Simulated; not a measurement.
# λ, α²F and ρ(T) of LiRe2 in the C11b ordering

Question: is the lattice of LiRe2 in the C11b ordering stable, and if so, what are its coupling constant and resistivity?

Program: an electronic-structure code. Level of theory: DFT PBE, scalar-relativistic, plane waves, PAW, in the first sound run; inputs show where later runs differ. Results are calculated unless marked as measured.

The structure was built from a prototype and need not be the compound's stable phase.

### Step 1. The structure

Symmetry: I4/mmm, No. 139, tetragonal system. Conventional cell: a = 3.232 Å, b = 3.232 Å, c = 9.697 Å, α = 90.00°, β = 90.00°, γ = 90.00°. Li has 8 Re at 2.80 Å nearest. Re has 4 Re at 2.80 Å and 4 Li at 2.80 Å nearest. Farther neighbours are not listed.

### Step 2. Quick single point

A single point on a coarse mesh shows the starting pressure, whether the crystal is a metal and what a step costs.

File input.yaml:

```yaml
crystal:
  lattice:
    - [3.23239, 0.0, 0.0]
    - [0.0, 3.23239, 0.0]
    - [1.6162, 1.6162, 4.84859]
  atoms:
    - { symbol: Li, position: [0.0, 0.0, 0.0] }
    - { symbol: Re, position: [0.66666667, 0.66666667, 0.66666667] }
    - { symbol: Re, position: [0.33333333, 0.33333333, 0.33333333] }
kpoints:
  mp_grid: { grid: [6, 6, 6] }
hamiltonian:
  xc: pbe
scf:
  occupations: { method: gaussian, width: 0.1 }
output:
  forces: true
  stress: true
  eigenvalues: true
```

Started as:

```
$ dft run input.yaml --threads 4 --pin off --max-ram 8192MiB --backend cpu --events-out ev --progress --plain --runs-dir out
```

Numbers of over 12 decimals in the logs are rounded to 6 here.

The log of the run:

```text
[the first part of the log is left out]
E sigma→0 (E₀):  -21938.640592 eV
Entropy (-TS):   -0.022121 eV (-7.374 meV/atom)
Fermi energy:    13.437307 eV
--- Per-component energies (eV) ---
  E_band       = -491.825228
  E_kinetic    = 1082.248146
  E_local      = -2546.663629  (includes V_loc(G=0)·N_el)
  E_nonlocal   = 68.377422
  E_hartree    = 906.383004
  E_xc         = -809.282203
  E_vxc        = -609.756333  (∫ρ·V_xc dr)
  E_paw        = -17338.924883  (= ΣΔE_a)
  E_vpaw       = -298.797172  (= ΣTr[D̂ρ^β])
  E_aug_tail   = -0.000134  (compensation charges beyond the density's cutoff)
  E_ewald      = -3300.767254
  E_smearing   = -0.022121  (= −TS)
  E_closure    = -0.000000  (closes the sum)
  Σ components = -21938.651652   (vs F -21938.651652, Δ=0.00e0)
--- Forces (eV/Å), atoms counted from 1 ---
  atom   1  Li     0.00000000     0.00000000     0.00000000
  atom   2  Re    -0.00000158    -0.00000158    -3.06288737
  atom   3  Re     0.00000158     0.00000158     3.06288737
  max |Σ_I F_I| component: 0.00e0 eV/Å
--- Stress (GPa, compression-positive) ---
      -28.795538      -0.000000      -0.000004
       -0.000000     -28.795538      -0.000004
       -0.000004      -0.000004     -36.963150
  P = ⅓ Tr σ = -31.5181 GPa (-315.181 kbar)
--- Band table (eV; the first three rows and the last of 30) ---
  k-point 0: bands = ["-66.2563", "-66.1953", "-30.6560", "-28.1907", "-28.1113", "-28.1113", "-27.8618", "-27.8443", "-27.8443", "6.3962", "9.7724", "10.0261", "12.4563", "12.8811", "13.0065", "13.0065", "13.3965", "14.3664", "14.3664", "16.0023", "17.2435"]
  k-point 1: bands = ["-66.2558", "-66.1958", "-30.6562", "-28.1790", "-28.1125", "-28.1125", "-27.8738", "-27.8431", "-27.8431", "6.5477", "9.7155", "9.9851", "12.0558", "12.8391", "12.8391", "12.9671", "13.4098", "14.6586", "14.6586", "15.9791", "16.3015"]
  k-point 2: bands = ["-66.2549", "-66.1968", "-30.6565", "-28.1524", "-28.1148", "-28.1148", "-27.9009", "-27.8408", "-27.8408", "6.9187", "9.5565", "9.9085", "11.2655", "12.6030", "12.6030", "13.1363", "13.4370", "15.1816", "15.1816", "15.9320", "16.0075"]
  k-point 29: bands = ["-66.2191", "-66.2172", "-30.6464", "-28.2724", "-28.2696", "-28.0357", "-27.9803", "-27.8960", "-27.8931", "9.8302", "10.1215", "10.6110", "10.8761", "12.4482", "13.3262", "13.5774", "15.6776", "15.6899", "15.7802", "15.8218", "16.9317"]
```

The job ended after 0.48 s (4 threads of Arm Neoverse V2, shared host; peak memory 0.32 GiB).

This step gave:

| Item | Value |
| --- | --- |
| pressure | -31.52 GPa |
| volume per atom | 16.89 Å³ |
| metallic on mesh | yes |
| gap on the k-mesh | 0 eV |

The start is at -32 GPa on this mesh and has no gap.

### Step 3. Rough relaxation

The start is far from rest, so a relaxation with loose thresholds does the first part.

input.yaml: that of step 2 with these lines changed.

```diff
@@ -19 +19,6 @@
   eigenvalues: true
+relax:
+  adjacent_minimum: "off"
+  f_tol: 0.05
+  max_steps: 80
+  cell: { stress_tol: 0.5 }
```

The log of the run:

```text
[...]
Crystal: 3 atoms, lattice volume = 50.660 Å³
Basis set: ecut = 420 eV, 989 PW (Γ), exchange–correlation on 48×48×72 points (8 copies of the dense FFT grid, shifted against one another)
Bands: 21, of which v1, the nominal top of the filled ones, is band 17 counted from 1 (16 counted from 0)
Symmetry: 16 space group operations
[...]
k-points: 30 of 216
[...]
SCF iter   1: F=—  HF=-21938.651965 eV  |F-HF|=—  |Δ(HF+E_count)|=         —  Δρ=8.49e-3  dr2=1.92e-2  ethr=1.77e-3  ⟨swp⟩=4.2  Hψ=2377  notcnv=0
[...]
SCF iter   6: F=-21938.651652 eV  HF=-21938.651652 eV  |F-HF|=1.09e-11  |Δ(HF+E_count)|=   2.73e-8  Δρ=3.72e-6  dr2=6.58e-9  ethr=3.03e-10  ⟨swp⟩=4.4  Hψ=1932  notcnv=0
SCF 1 converged in 6 iterations: F = -21938.651652 eV  dr2 = 6.58e-9
[...]
relax step   1: F+E_penalty+E_count = -21938.65165206 eV  Δ(F+E_penalty+E_count) = +0.000e0 eV  max|allowed force component| = 3.063e0 eV/Å  Δτ_max = 0.0000 Å  P = -31.518 GPa  Ω = 50.660 Å³  (6 SCF iters, dr2 threshold 1.00e-7 eV, accepted)
Crystal: 3 atoms, lattice volume = 44.693 Å³
Basis set: ecut = 420 eV, 891 PW (Γ), exchange–correlation on 48×48×72 points (8 copies of the dense FFT grid, shifted against one another)
[...]
iter 1 solved again at ethr=3.44e-4 eV; its pass at ethr=3.10e-3 eV (dr2=1.14e-1 eV) is discarded
[...]
SCF iter   7: F=-21939.929047 eV  HF=-21939.929047 eV  |F-HF|=2.58e-9  |Δ(HF+E_count)|=   9.62e-8  Δρ=3.60e-6  dr2=4.94e-9  ethr=8.32e-10  ⟨swp⟩=2.0  Hψ=2196  notcnv=0
SCF 2 converged in 7 iterations: F = -21939.929047 eV  dr2 = 4.94e-9
relax step   2: F+E_penalty+E_count = -21939.92904731 eV  Δ(F+E_penalty+E_count) = -1.277e0 eV  max|allowed force component| = 4.073e-1 eV/Å  Δτ_max = 0.1485 Å  P = -2.946 GPa  Ω = 44.693 Å³  energy of the carried Pulay correction = +3.267e-3 eV  (7 SCF iters, dr2 threshold 3.00e-7 eV, accepted)
Crystal: 3 atoms, lattice volume = 43.046 Å³
Basis set: ecut = 420 eV, 843 PW (Γ), exchange–correlation on 48×48×72 points (8 copies of the dense FFT grid, shifted against one another)
[...]
SCF iter   6: F=-21939.989197 eV  HF=-21939.989197 eV  |F-HF|=6.84e-9  |Δ(HF+E_count)|=   4.86e-7  Δρ=9.41e-6  dr2=8.92e-9  ethr=9.09e-10  ⟨swp⟩=5.0  Hψ=2583  notcnv=0
SCF 3 converged in 6 iterations: F = -21939.989197 eV  dr2 = 8.92e-9
relax step   3: F+E_penalty+E_count = -21939.98919705 eV  Δ(F+E_penalty+E_count) = -6.015e-2 eV  max|allowed force component| = 6.731e-2 eV/Å  Δτ_max = 0.0517 Å  P = -2.513 GPa  Ω = 43.046 Å³  energy of the carried Pulay correction = +4.242e-3 eV  (6 SCF iters, dr2 threshold 3.00e-7 eV, accepted)
[...]
relax step   4: F+E_penalty+E_count = -21940.01647549 eV  Δ(F+E_penalty+E_count) = -2.728e-2 eV  max|allowed force component| = 1.523e-1 eV/Å  Δτ_max = 0.0369 Å  P = +2.904 GPa  Ω = 41.113 Å³  energy of the carried Pulay correction = +5.432e-3 eV  (6 SCF iters, dr2 threshold 3.00e-7 eV, accepted)
[...]
relax step   5: F+E_penalty+E_count = -21940.02045691 eV  Δ(F+E_penalty+E_count) = -3.981e-3 eV  max|allowed force component| = 2.356e-2 eV/Å  Δτ_max = 0.0050 Å  P = -0.485 GPa  Ω = 41.800 Å³  energy of the carried Pulay correction = +5.003e-3 eV  (6 SCF iters, dr2 threshold 3.00e-7 eV, accepted)
[...]
relax step   6: F+E_penalty+E_count = -21940.02070695 eV  Δ(F+E_penalty+E_count) = -2.500e-4 eV  max|allowed force component| = 5.392e-3 eV/Å  Δτ_max = 0.0017 Å  P = +0.064 GPa  Ω = 41.663 Å³  energy of the carried Pulay correction = +5.088e-3 eV  (6 SCF iters, dr2 threshold 3.00e-7 eV, accepted)
[...]
SCF iter   6: F=-21940.016130 eV  HF=-21940.016130 eV  |F-HF|=1.09e-11  |Δ(HF+E_count)|=  1.09e-11  Δρ=1.08e-7  dr2=4.61e-12  ethr=1.00e-12  ⟨swp⟩=2.0  Hψ=1568  notcnv=0
SCF 7 converged in 6 iterations: F = -21940.016130 eV  dr2 = 4.61e-12
relax step   7: F+E_penalty+E_count = -21940.01613034 eV  Δ(F+E_penalty+E_count) = +4.577e-3 eV  max|allowed force component| = 6.739e-3 eV/Å  Δτ_max = 0.0000 Å  P = +0.043 GPa  Ω = 41.663 Å³  stress off target by 5.47e-2 GPa  SCF on the basis re-selected at this cell (its energy is not comparable with the rows above)  (6 SCF iters)
basis re-selected at this cell: Δ(F+E_penalty+E_count) = +4.577e-3 eV, ΔP = -0.021 GPa vs the last step (what re-selecting the basis moved, of the pressure what is left beyond the Pulay correction that the steps carried, after the strain that the cell walked since its last selection, with what the two solves' SCF thresholds leave and, on support functions, any second-order correction that the steps lacked; it is no m [...]
SCF converged after 6 iterations
Free energy (F): -21940.016130 eV
[...]
Internal energy: -21940.003505 eV  (E = F + TS)
E sigma→0 (E₀):  -21940.009817 eV
Entropy (-TS):   -0.012626 eV (-4.209 meV/atom)
Fermi energy:    17.405854 eV
[...]
--- Forces (eV/Å), atoms counted from 1 ---
  atom   1  Li    -0.00000000    -0.00000000     0.00000000
  atom   2  Re     0.00000000     0.00000000     0.00673919
  atom   3  Re    -0.00000000    -0.00000000    -0.00673919
  max |Σ_I F_I| component: 0.00e0 eV/Å
--- Stress (GPa, compression-positive) ---
        0.037378       0.000000       0.000000
        0.000000       0.037378       0.000000
        0.000000       0.000000       0.054678
  P = ⅓ Tr σ = 0.0431 GPa (0.431 kbar)
--- Band table (eV; the first three rows and the last of 30) ---
  k-point 0: bands = [... 13 lower, 16.0318, 16.8123, 16.8123, 17.0773, 17.6426, 17.6426, 20.9846, 23.3649]
  k-point 1: bands = [... 13 lower, 16.0528, 16.4976, 16.4976, 17.2365, 18.1272, 18.1272, 20.9338, 21.7427]
  k-point 2: bands = [... 13 lower, 16.0958, 16.1567, 16.1567, 17.5594, 18.8810, 18.8810, 20.8321, 20.8355]
  k-point 29: bands = [... 13 lower, 15.5858, 16.6148, 17.2077, 19.5405, 19.6299, 19.7851, 19.8650, 21.1980]
--- Relaxed structure (6 steps of the walk, 6 accepted, 1 SCFs on fresh bases) ---
  F+E_penalty+E_count = -21940.01613034 eV   max|allowed force component| = 6.739e-3 eV/Å   (the final SCF, on the basis selected at the relaxed cell)
  cell:  # Å, volume = 41.6633 Å³
    - [3.124355, -4.15333288779645e-13, -1.6109608073193428e-6]
    - [-4.153332887695232e-13, 3.124355, -1.6109608072997132e-6]
    - [1.562180, 1.562180, 4.268081]
  atoms:
    - { symbol: Li, position: [4.472257109396528e-19, 4.472240049148788e-19, -8.94447393971173e-19] }
    - { symbol: Re, position: [0.673178, 0.673178, 0.653644] }
    - { symbol: Re, position: [0.326822, 0.326822, 0.346356] }
```

The job ended after 4.3 s (4 threads; peak memory 0.34 GiB; 14 s of CPU time).

Relaxation path:

```tsv
step	energy less that of the first step (eV)	largest force component (eV/Å)	pressure (GPa)	volume (Å³)
1	0.0000	3.0629	-31.52	50.66
2	-1.2774	0.4073	-2.95	44.69
3	-1.3375	0.0673	-2.51	43.05
4	-1.3648	0.1523	2.90	41.11
5	-1.3688	0.0236	-0.48	41.80
6	-1.3691	0.0054	0.06	41.66
7*	-1.3645	0.0067	0.04	41.66
```

Relaxation steps marked * repeat the geometry before them on a plane-wave basis chosen anew for their cell, so energy and pressure can jump there.

Forces are held to the 16 operations that the run works with; a distortion that breaks them can't arise in this run.

```tsv
conventional cell, symmetrised	before	after	change
a (Å)	3.232	3.124	-3.3 %
b (Å)	3.232	3.124	-3.3 %
c (Å)	9.697	8.536	-12.0 %
volume (Å³/atom)	16.89	13.89	-17.8 %
```

The atoms that moved most (Å, as changes of fractional coordinates times the final cell):

```tsv
atom	dx	dy	dz	length
Re3	0.000	0.000	0.056	0.056
Re2	0.000	0.000	-0.056	0.056
```

The relaxed structure:

```xyz
3
Lattice="3.1244 0.0000 0.0000 0.0000 3.1244 0.0000 1.5622 1.5622 4.2681" Properties=species:S:1:pos:R:3 pbc="T T T"
Li    0.0000    0.0000    0.0000
Re    3.1244    3.1244    2.7898
Re    1.5622    1.5622    1.4783
```

This step gave:

- pressure: 0.04314 GPa
- volume per atom: 13.89 Å³

The largest force is now 0.0067 eV/Å and the largest stress component 0.055 GPa.

### Step 4. Relaxing cell and atoms

Lattice constant and positions set the bands and the force constants, so the cell is relaxed first.

File input.yaml:

```yaml
crystal:
  lattice:
    - [3.1243553842, 0.0, -1.611e-06]
    - [0.0, 3.1243553842, -1.611e-06]
    - [1.5621798928, 1.5621798928, 4.2680806263]
  atoms:
    - { symbol: Li, position: [0.0, 0.0, 0.0] }
    - { symbol: Re, position: [0.6731781123, 0.6731781123, 0.6536437754] }
    - { symbol: Re, position: [0.3268218877, 0.3268218877, 0.3463562246] }
kpoints:
  mp_grid: { grid: [10, 10, 10] }
hamiltonian:
  xc: pbe
scf:
  occupations: { method: gaussian, width: 0.1 }
output:
  forces: true
  stress: true
  eigenvalues: true
  write_density: true
  write_potential: true
  elf: true
  volumetric_format: npy
relax:
  adjacent_minimum: "off"
  f_tol: 0.005
  max_steps: 80
  cell: { stress_tol: 0.05 }
```

The log of the run:

```text
[the first part of the log is left out]
  E_vxc        = -620.042087  (∫ρ·V_xc dr)
  E_paw        = -17339.594239  (= ΣΔE_a)
  E_vpaw       = -300.137457  (= ΣTr[D̂ρ^β])
  E_aug_tail   = -0.000115  (compensation charges beyond the density's cutoff)
  E_ewald      = -3515.885576
  E_smearing   = -0.012311  (= −TS)
  E_closure    = 0.000000  (closes the sum)
  Σ components = -21940.034174   (vs F -21940.034174, Δ=0.00e0)
--- Forces (eV/Å), atoms counted from 1 ---
  atom   1  Li    -0.00000000     0.00000000     0.00000000
  atom   2  Re     0.00000000     0.00000000     0.00007165
  atom   3  Re    -0.00000000    -0.00000000    -0.00007165
  max |Σ_I F_I| component: 5.20e-18 eV/Å
--- Stress (GPa, compression-positive) ---
        0.000849       0.000000      -0.000000
        0.000000       0.000849      -0.000000
       -0.000000      -0.000000      -0.003402
  P = ⅓ Tr σ = -0.0006 GPa (-0.006 kbar)
--- Band table (eV; the first three rows and the last of 102) ---
[...]
--- Relaxed structure (5 steps of the walk, 5 accepted, 1 SCFs on fresh bases) ---
[...]
cell:  # Å, volume = 41.5771 Å³
    - [3.123298, -4.151896311519867e-13, -1.6104416649871163e-6]
    - [-4.15189631152103e-13, 3.123298, -1.610441664987342e-6]
    - [1.561651, 1.561651, 4.262131]
  atoms:
    - { symbol: Li, position: [0, 0, 0] }
    - { symbol: Re, position: [0.672915, 0.672915, 0.654170] }
    - { symbol: Re, position: [0.327085, 0.327085, 0.345830] }
```

Wall time 7.2 s (4 threads); peak memory 0.39 GiB.

Relaxation path:

```tsv
step	energy less that of the first step (eV)	largest force component (eV/Å)	pressure (GPa)	volume (Å³)
1	0.0000	0.0095	-0.21	41.66
2	-0.0001	0.0196	0.30	41.53
3	-0.0001	0.0091	0.04	41.59
4	-0.0001	0.0051	0.01	41.59
5	-0.0001	0.0001	0.00	41.58
6	-0.0001	0.0001	0.00	41.58
```

The log counts 1 steps on a newly chosen plane-wave basis, not all of them marked here; energy and pressure can jump at such steps.

```tsv
conventional cell, symmetrised	before	after	change
a (Å)	3.124	3.123	-0.0 %
b (Å)	3.124	3.123	-0.0 %
c (Å)	8.536	8.524	-0.1 %
volume (Å³/atom)	13.89	13.86	-0.2 %
```

Final coordinates:

```xyz
3
Lattice="3.1233 0.0000 0.0000 0.0000 3.1233 0.0000 1.5617 1.5617 4.2621" Properties=species:S:1:pos:R:3 pbc="T T T"
Li    0.0000    0.0000    0.0000
Re    3.1233    3.1233    2.7882
Re    1.5616    1.5616    1.4740
```

This step gave:

```yaml
pressure: -5.68e-4 GPa
volume_per_atom: 13.86 Å³
```

ELF in the ac plane of the cell as run, not the conventional one, at fractional y = 0.000, with atoms of Li within 0.2 Å of it. It is the smooth field of the valence electrons, not physical close to the nuclei.

Ten even steps from '0' (0.02) to '9' (0.99):
```
9971002333310039
7740002333321003
1100012333332000
0000012333333210
1101223222222322
3223333222222233
3333333221112233
4433443321111223
4433344322111223
4433334432222223
4432234443222234
4432223443322234
4432223344322234
4432222344432234
4322222234433334
4322111223443334
4322111123344334
3332211122333333
3332222222333322
1223222222322101
0012333333210000
1000233333210001
7300123333200047
9930013333200179
9971012333210179
```
Columns run along a (3.1 Å), rows up along c (4.8 Å). Atoms in or near the plane, at fractional coordinates: Li at (0.00, 0.00).

Valence density in the ac plane of the cell as run, not the conventional one, at fractional y = 0.000, with atoms of Li within 0.2 Å of it. It is the smooth field of the valence electrons, not physical close to the nuclei.

Ten steps, logarithmic in the rise over the least value, from '_' (0.1 e/Å³) to '@' (9.5 e/Å³):
```
@@@@##--__________________..++%%
####**--____________________::++
--==--..______________________..
______________..........________
____________..................__
..____..........::::::::::......
............::::::::::::::::::..
::::....::::::::------------::::
::::::::::::::------====--------
------------------==========----
------------------============--
----========------==============
--==============------========--
----============----------------
------==========----------------
::--------====------::::::::::::
::::::------------::::::::....::
....::::::::::::::::::..........
........::::::::::..........____
____..................__________
__________..........____________
--..______________________..--==
##++::____________________--**##
@@%%++..__________________--##@@
@@@@##--__________________--##@@
```
Columns run along a (3.1 Å), rows up along c (4.8 Å). Atoms in or near the plane, at fractional coordinates: Li at (0.00, 0.00).

Electrostatic potential energy in the ac plane of the cell as run, not the conventional one, at fractional y = 0.000, with atoms of Li within 0.2 Å of it. With pseudopotentials it is smooth inside the atoms' cores, unlike the true potential.

Values in eV, 21 rows by 16 columns, each cell a mean:
```
-8 -9 -8  1 12 18 19 20 20 20 20 19 17 10 -1 -8
-5 -6 -2  5 13 17 19 20 20 20 20 19 18 16  9  1
 8  6  7 12 16 17 18 19 19 19 19 19 19 18 16 12
16 15 15 16 17 18 18 18 18 18 18 18 18 18 18 17
18 18 18 18 18 18 18 17 16 16 15 16 16 17 18 18
18 19 19 19 19 18 17 16 14 12 11 12 13 15 16 18
17 18 18 18 18 17 17 15 12 10  7  7  9 11 14 16
15 16 16 16 16 16 15 14 11  8  4  2  4  8 11 14
14 14 13 13 13 13 14 13 11  8  4  1  1  5  9 12
12 12 11  9  9 10 11 12 12 10  7  4  3  5  8 11
12 11  9  6  4  5  7 10 12 12 10  9  8  8 10 11
13 12  9  5  1  1  4  8 11 13 13 13 12 12 13 14
15 14 11  7  3  2  4  8 11 14 15 16 16 16 16 16
17 16 14 11  8  6  7  9 12 15 16 17 18 18 18 18
18 17 16 14 12 11 11 12 14 16 17 18 19 19 19 19
18 18 18 17 16 15 15 15 16 17 18 18 18 18 18 18
17 17 18 18 18 18 18 18 18 18 18 18 17 17 16 16
 9 13 16 18 19 19 19 19 19 19 18 17 16 13  9  8
-3  2 10 16 18 19 20 20 20 20 19 17 14  5 -1 -4
-8 -7  0 11 17 19 20 20 20 20 19 18 13  2 -7 -9
-9 -9 -7  4 15 18 20 20 20 20 20 18 14  3 -8 -9
```
Columns run along a (3.1 Å; values clipped at the 3rd and 97th percentile), rows up along c (4.8 Å). Atoms in or near the plane, at fractional coordinates: Li at (0.00, 0.00).

The largest force is now 7.2e-5 eV/Å and the largest stress component 0.0034 GPa.

### Step 5. Tight relaxation

No force is left; the cell is relaxed once more with another smearing and tight thresholds.

File input.yaml:

```yaml
crystal:
  lattice:
    - [3.1232979, 0.0, -1.6104e-06]
    - [0.0, 3.1232979, -1.6104e-06]
    - [1.5616511476, 1.5616511476, 4.2621305074]
  atoms:
    - { symbol: Li, position: [0.0, 0.0, 0.0] }
    - { symbol: Re, position: [0.6729147709, 0.6729147709, 0.6541704582] }
    - { symbol: Re, position: [0.3270852291, 0.3270852291, 0.3458295418] }
kpoints:
  mp_grid: { grid: [10, 10, 10] }
hamiltonian:
  xc: pbe
scf:
  occupations: { method: methfessel_paxton, width: 0.2 }
output:
  forces: true
  stress: true
  eigenvalues: true
relax:
  adjacent_minimum: "off"
  f_tol: 0.001
  max_steps: 60
  cell: { stress_tol: 0.01 }
```

The log of the run:

```text
[the first part of the log is left out]
  E_vxc        = -620.046784  (∫ρ·V_xc dr)
  E_paw        = -17339.592865  (= ΣΔE_a)
  E_vpaw       = -300.136441  (= ΣTr[D̂ρ^β])
  E_aug_tail   = -0.000115  (compensation charges beyond the density's cutoff)
  E_ewald      = -3515.590341
  E_smearing   = -0.000772  (= −TS)
  E_closure    = 0.000000  (closes the sum)
  Σ components = -21940.028827   (vs F -21940.028827, Δ=0.00e0)
--- Forces (eV/Å), atoms counted from 1 ---
  atom   1  Li     0.00000000     0.00000000     0.00000000
[...]
-0.000000      -0.000000       0.000060
  P = ⅓ Tr σ = 0.0020 GPa (0.020 kbar)
--- Band table (eV; the first three rows and the last of 102) ---
[...]
--- Relaxed structure (3 steps of the walk, 3 accepted, 1 SCFs on fresh bases) ---
[...]
cell:  # Å, volume = 41.5792 Å³
    - [3.123095, -4.1514261189017203e-13, -1.610298022849301e-6]
    - [-4.1514261189017693e-13, 3.123095, -1.61029802284931e-6]
    - [1.561550, 1.561550, 4.262903]
  atoms:
    - { symbol: Li, position: [0, 0, 0] }
    - { symbol: Re, position: [0.672944, 0.672944, 0.654113] }
    - { symbol: Re, position: [0.327056, 0.327056, 0.345887] }
```

Wall time 4.5 s (4 threads); peak memory 0.38 GiB.

Little changed from the start: no atom moved by 0.005 Å and no cell edge by 0.1 %.

This step gave:

| Quantity | Value |
| --- | --- |
| pressure | 0.002006 GPa |

The largest force is now 2.1e-4 eV/Å and the largest stress component 0.0030 GPa, small enough for phonons.

(Part 1 of 4 ends here.)

[Logs are printed without paths, hosts, clocks, repeated set-up lines and the standing remarks that a program may print on its own settings, such as how far it seeks lower states.]

[Hosts, paths, dates, database ids (printed as entryN), source tags and the programs' standing remarks are cut or masked in the printed files.]
